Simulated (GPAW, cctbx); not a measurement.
# How far are the atoms of MnO2 from free atoms?

Aim: compute the bonding part of the density of MnO2, find which reflections carry it, and see how it biases an ordinary refinement.

The structure was built from the CdI2 structure type, with a starting volume within about 10 % of a database entry's, and then relaxed; it need not be the stable form. All numbers below are calculated.

**1. Find the equilibrium geometry**

The density hangs on the geometry, so cell and atoms are relaxed first, with the symmetry held. The cutoff is set higher than for the density because stress converges slowly with plane waves.

Settings: GPAW 26.7.0, PBE, 900 eV, 6×6×3 k-points (along the axes of the calculation cell), Fermi–Dirac width 0.05 eV, spin-polarised, BFGS to 0.03 eV/Å.

```text
cell
1.0
     2.871916172    0.000000000    0.000000000
    -1.435958086    2.487152362    0.000000000
     0.000000000    0.000000000    4.552383385
Mn O
1 2
Direct
0.000000000 0.000000000 0.000000000
0.333333333 0.666666667 0.250000000
0.666666667 0.333333333 0.750000000
```

```console
$ OMP_NUM_THREADS=1 mpirun -n 4 gpaw python run.py > gpaw.log
```

```text
BFGS:    0      -24.343104        2.920613
BFGS:    1      -24.601224        2.113179
BFGS:    2      -24.829600        0.633982
BFGS:    3      -24.841774        0.410610
...
BFGS:   12      -24.908265        0.210607
BFGS:   13      -24.913234        0.038643
BFGS:   14      -24.914136        0.016024
cell  2.8940 2.8940 5.3128  90.00 90.00 120.00
volume 38.533 A^3, largest force 0.014 eV/A, largest stress 0.01 GPa
```

The cell moved far, while the k-mesh and basis were chosen for the start, so the final shape may be somewhat biased.

After 14 steps the volume has changed by +18.5 % and the energy by -0.571 eV; the largest stress left is 0.01 GPa. It took 95 s on 4 cores of Arm Neoverse V2 (shared host), peak memory 0.98 GiB.

Relaxed structure: P-3m1 (no. 164), a = 2.8940 Å, b = 2.8940 Å, c = 5.3128 Å, α = 90.00°, β = 90.00°, γ = 120.00°.

```csv
atom,mult.,x,y,z
Mn1,1,0,0,0
O1,2,1/3,2/3,0.1808
```

**2. Density and charge transfer**

X-rays see the whole electron density, so the PAW density is rebuilt with its core regions. Subtracting spherical free atoms from the same code cancels the cores and leaves the deformation density Δρ, the part due to bonding.

Settings: PBE, 550 eV, 7×7×4 k-points (along the axes of the calculation cell), Fermi–Dirac width 0.05 eV, spin-polarised; primitive cell of 3 atoms.

```console
$ OMP_NUM_THREADS=1 mpirun -n 4 gpaw python run.py > gpaw.log
```

```text
|iter:   1|       0s |  -26.765747 | +0.19 |       |  +4.0020|
|iter:   2|       1s |  -25.606641 | -1.61 | -0.80 |  +3.9519|
|iter:   3|       1s |  -24.426015 | -1.09 | -0.87 |  +3.6370|
...
|iter:   9|       4s |  -24.527415c| -5.67 | -3.23 |  +3.0003|
|iter:  10|       4s |  -24.527415c| -6.71 | -3.86 |  +3.0003|
|iter:  11|       5s |  -24.527414c| -7.72c| -4.53c|  +3.0001|
```

```text
grid (32, 32, 60)  electrons 41.000  moved by bonding 0.775 e
deformation density beyond 0.5 A of the nuclei: max 0.305, min -0.433 e/A^3
atom        x       y       z   Voronoi charge  moment
Mn1    0.0000  0.0000  0.0000      0.332       2.85
O 2    0.3333  0.6667  0.1808     -0.166       0.02
O 3    0.6667  0.3333  0.8192     -0.166       0.02
mean inner potential of superposed free atoms 14.062 V
total magnetic moment 3.000 muB
```

Deformation density in a plane through the shortest contact of the Mn atom at the origin, in 0.01 e/Å³ (clipped at ±99); x from -1.6 to 3.5 Å, y from 2.4 down to -2.4 Å:

```text
 -1  -1  -1   2   7  13   7   9   4  -6   3 -56  -8  -6   3   9
 -1  -2  -1   2  11   .   .  20  13 -13   .   .   . -15  12  20
 -2  -2  -2   2   9   .   .  14   9  -6   6   .  15  -7   8  15
 -2  -3  -3   0  10  20  14   5  -1  -4  -5 -12  -6  -6  -2   2
  1   0  -4  -6  -5  -3  -2  -2   0   6  15  16   5  -3  -4  -3
  7  11   1  -5   5   .  -1  -4   9  12   .  12   7   0  -3  -2
  .  22   6 -34   .   . -73  -4  18  12   .   .   7   1  -2  -2
  8  11   1  -5 -23   .   2  -4   9  12   .  17   6   1  -1  -1
  9   1  -2  -2  -2  -5  -6  -5  -2   1   2   2   2  -1  -1  -1
 -5  -2   3  10  19  14   3  -3  -3  -2  -2  -1  -1  -1  -1  -1
 -6   2  13   .   .   9   4  -1  -2  -2  -2  -1  -1  -1  -1  -1
-31   5  21   .   .   .   4   0  -2  -1  -1  -1  -1  -1  -1  -1
 -5  -1   8   8  10  11   3  -1  -1  -1  -1  -1  -1  -1  -1  -1
```

Atoms in or within 0.15 Å of the plane: Mn (2.2, 1.9), Mn (0.0, 0.0), O (1.9, 0.0), O (-0.2, -1.9), O (0.2, 1.9) Å. Dots mark points within about 0.45 Å of a nucleus; large values next to them are atomic features.

O gains most (-0.17 e) and Mn loses most (+0.33 e), as electronegativity suggests. Such charges fall far short of formal ones, since overlapping free atoms already put density on their neighbours. Along the shortest contact from the Mn atom at the map's origin, Mn–O at 1.93 Å, Δρ is +0.09 e/Å³ at the midpoint and highest, +0.22, 1.27 Å from Mn (points within 0.5 Å of a nucleus left out): the build-up leans to one atom, as in a polar bond or on the flank of an anion. At the midpoints of other shortest contacts it is -0.02 (O–O, 2.55 Å) and -0.02 (Mn–Mn, 2.89 Å) e/Å³. Point values carry grid noise of about 0.01 e/Å³. The cell's moment is 3.00 μB; the largest inside an atomic sphere is 2.85 μB. The run needed 11 iterations, 8.7 s.

**3. From the density to structure factors**

The Fourier components of Δρ, added to those of the free atoms, give the static X-ray structure factors; the Mott–Bethe relation turns them into the Fourier components V of the potential that fast electrons feel.

```text
static structure factors of the conventional cell: F in electrons, V (Mott-Bethe) in volts
   h  k  l      d  |F| table  |F| free   |F| DFT   change   |V| free  |V| DFT  change %
   0  0  1  5.3128    28.999    29.011    29.074    0.063     9.162    8.951     -2.3
   0  0  2  2.6564    11.904    11.883    11.652   -0.232     2.346    2.540      8.3
   1  0  0  2.5063    13.402    13.358    13.065   -0.293     2.721    2.940      8.1
   1  0  1  2.2667     7.813     7.784     7.308   -0.476     0.782    1.072     37.2
   1  0 -1  2.2667    24.397    24.265    24.487    0.222     6.070    5.934     -2.2
   1  0  2  1.8230    13.580    13.509    13.338   -0.171     2.397    2.465      2.8
   1  0 -2  1.8230    25.345    25.224    25.458    0.235     6.137    6.044     -1.5
   0  0  3  1.7709     7.989     7.942     7.702   -0.240     0.605    0.695     14.8
   1  1  0  1.4470    21.548    21.508    21.521    0.013     4.854    4.851     -0.1
   1  0  3  1.4463    19.491    19.452    19.438   -0.015     4.208    4.212      0.1
   1  0 -3  1.4463    16.267    16.229    16.233    0.004     3.195    3.194     -0.0
   1  1  1  1.3961    16.991    16.962    16.935   -0.027     3.426    3.432      0.2
   0  0  4  1.3282    12.555    12.532    12.468   -0.064     2.054    2.067      0.7
   1  1  2  1.2707     9.243     9.220     9.189   -0.032     1.048    1.054      0.6
```

The largest X-ray change is -0.48 e on 101, 6.1 % of |F|. For electrons V goes as (Z − F)/g², so a change of F counts against Z − F, which is small at low angle and wherever the atoms' terms cancel: |V| of 101 moves by +37.2 % (0.78 to 1.07 V) against -6.1 % in |F|. The tabulated Hartree–Fock atoms differ from the free DFT atoms by up to 0.13 e, so the choice of reference atom matters too.

**4. The functional ladder**

The same geometry is run with other functionals, to see whether the bonding signal is larger than the spread between approximations. Free atoms are LDA for LDA and PBE otherwise, meta-GGAs and hybrids keep PBE cores; hybrids take a coarser mesh, so PBE is repeated on it.

| run | ΔF 101 (e) | ΔF 100 (e) | ΔF 003 (e) | q(O) (e) | moved (e) | time |
| --- | --- | --- | --- | --- | --- | --- |
| PBE | -0.476 | -0.293 | -0.240 | -0.166 | 0.775 | 8.7 s |
| LDA | -0.442 | -0.271 | -0.232 | -0.156 | 0.728 | 8.2 s |
| revPBE | -0.485 | -0.298 | -0.240 | -0.169 | 0.792 | 8.5 s |
| r2SCAN | -0.531 | -0.338 | -0.250 | -0.200 | 0.866 | 18 s |
| HSE06 4×4×2 | -0.572 | -0.381 | -0.265 | -0.220 | 0.892 | 16 min |
| PBE 4×4×2 | -0.480 | -0.295 | -0.242 | -0.167 | 0.779 | 5.5 s |
| PBE 300 eV | -0.319 | -0.215 | -0.062 | -0.132 | 0.973 | 5.7 s |
| PBE 750 eV | -0.479 | -0.295 | -0.244 | -0.165 | 0.772 | 13 s |
| PBE 3×3×2 | -0.477 | -0.295 | -0.251 | -0.168 | 0.780 | 5.1 s |
| PBE 150 eV (unsound) | +0.636 | +0.259 | +0.893 | -0.018 | 2.284 | 4.7 s |

At the base's settings ΔF(101) spans -0.531 to -0.442 e, a spread of 19 % of the PBE value; over the three listed reflections the spread is at most 23 %, so sign and size hold across the functionals. Like for like on the coarse mesh, ΔF(101) goes from -0.480 e (PBE) to -0.572 e (HSE06), at 180 times the time; the mesh alone moves PBE by -0.004 e. The run marked unsound (cutoff far too low) misses ΔF(101) by 1.112 e. The hybrid runs use crystal symmetry and a single coarse mesh, with no separate check of either. Times are from shared hosts.

**5. Refining ordinary atoms against data with bonding**

Routine crystallography fits spherical atoms. To see the bias, intensities are simulated from tabulated atoms plus the DFT change ΔF, so that bonding alone can misfit (2588 reflections of the full sphere, merged to the counts below, to 0.4 Å, 1.5 % proportional noise plus counting noise, assumed isotropic U as listed, Δρ smeared by the mean U) and refined with cctbx over different ranges.

```csv
range,data,R1,GooF,U Mn1 (true 0.01),U O1 (true 0.0139),largest shift (Å),"Δρ max, min (e/Å³)"
all data,288,0.0074,1.51,0.0100,0.0138,0.0010,"0.29, -0.38"
"low resolution, d > 0.84",37,0.0073,2.66,0.0096,0.0136,0.0020,"0.18, -0.08"
"high order, d < 0.75",234,0.0073,1.18,0.0100,0.0139,0.0002,"0.21, -0.32"
"occupancies free, d > 0.7",64,0.0059,1.93,0.0100,0.0149,0.0022,"0.12, -0.10"
```

With all data GooF is 1.51, so the misfit of spherical atoms stands above the noise; the top residual peak lies 0.47 Å from O and 2.20 Å from Mn. No U is off by more than 3 s.u. at low resolution. With Mn1 held at 1 and the scale free, the other occupancies refine to O1 1.027(0.006), on sites that are all full: they absorb part of the misfit, and only ratios to the fixed site mean anything.

**6. Answer**

Bonding moves 0.78 e in the primitive cell of MnO2 and changes the structure factors of the conventional cell in the table above by at most 0.48 e (101, 6.1 %). The shortest bond, Mn–O, has Δρ = +0.09 e/Å³ at its midpoint, on a slope that rises towards one atom. At the base's settings ΔF(101) spans -0.531 to -0.442 e, a spread of 19 % of the PBE value; over the three listed reflections the spread is at most 23 %, so sign and size hold across the functionals. With all data GooF is 1.51, so the misfit of spherical atoms stands above the noise. Limits: static density, frozen cores, no spin–orbit coupling; a ferromagnetic start is the only order tried, and the real ground state may be antiferromagnetic or insulating; no Hubbard U on Mn.

[Outputs are excerpts: Python notices, other lines and further rows are left out; steps that failed or that the build refused (PBEsol, TPSS) are not shown.]

[Logs are printed without paths, hosts, clocks, repeated set-up lines and the standing remarks that a program may print on its own settings, such as how far it seeks lower states.]
